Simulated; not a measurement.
# Calculated records

## Simulated STM of puckered PAs, 2 layers, AB

The cell holds 8 atoms: 4 P and 4 As. Cell: a = 4.615 Å, b = 3.471 Å, c = 24.784 Å, α = 90.0°, β = 90.0°, γ = 90.0°. Vacuum lies along c.

* method: plane-wave DFT, r2SCAN-D4, built-in PAW; Tersoff-Hamann images (and 1 further level or step)
* program: unnamed code
* settings of one run: cutoff 500 eV, 14×18×1 k-mesh, Fermi-Dirac occupations, smearing width 0.05 eV, surface puckered PAs, 2 layers, AB, biases (-1.2, -2, -2.8, 1.2, 2, 2.8) V, heights (3.5) Å, PAW set soft 2
* cost: 4 runs, 14 min in all on 4 threads of Arm Neoverse V1, shared host (the runs of this entry)
* notes: The program’s warnings: published levels not confirmed and xc potential rough in thin density. Spin-orbit coupling is left out.
* filled states, sample bias -1.2 V, setpoint the mean density at 3.5 Å: corrugation 0.82 Å, highest over As
* filled states, sample bias -2 V, setpoint the mean density at 3.5 Å: corrugation 0.48 Å, highest over As
* filled states, sample bias -2.8 V, setpoint the mean density at 3.5 Å: corrugation 0.41 Å, highest over As
* empty states, sample bias +1.2 V, setpoint the mean density at 3.5 Å: corrugation 0.29 Å, highest over As
* empty states, sample bias +2 V, setpoint the mean density at 3.5 Å: corrugation 0.27 Å, highest over As
* empty states, sample bias +2.8 V, setpoint the mean density at 3.5 Å: corrugation 0.35 Å, highest over As

The bright spots lie over As in the filled states and over As in the empty states, with corrugations from 0.27 to 0.82 Å. Between 3 and 5 Å the density falls as exp(−2κz) with κ from 0.96 to 1.42 Å⁻¹, so the current drops by a factor of 6.8 to 17 per ångström.

[Hosts, paths, dates, database ids (printed as entryN), source tags and the programs' standing remarks are cut or masked in the printed files.]
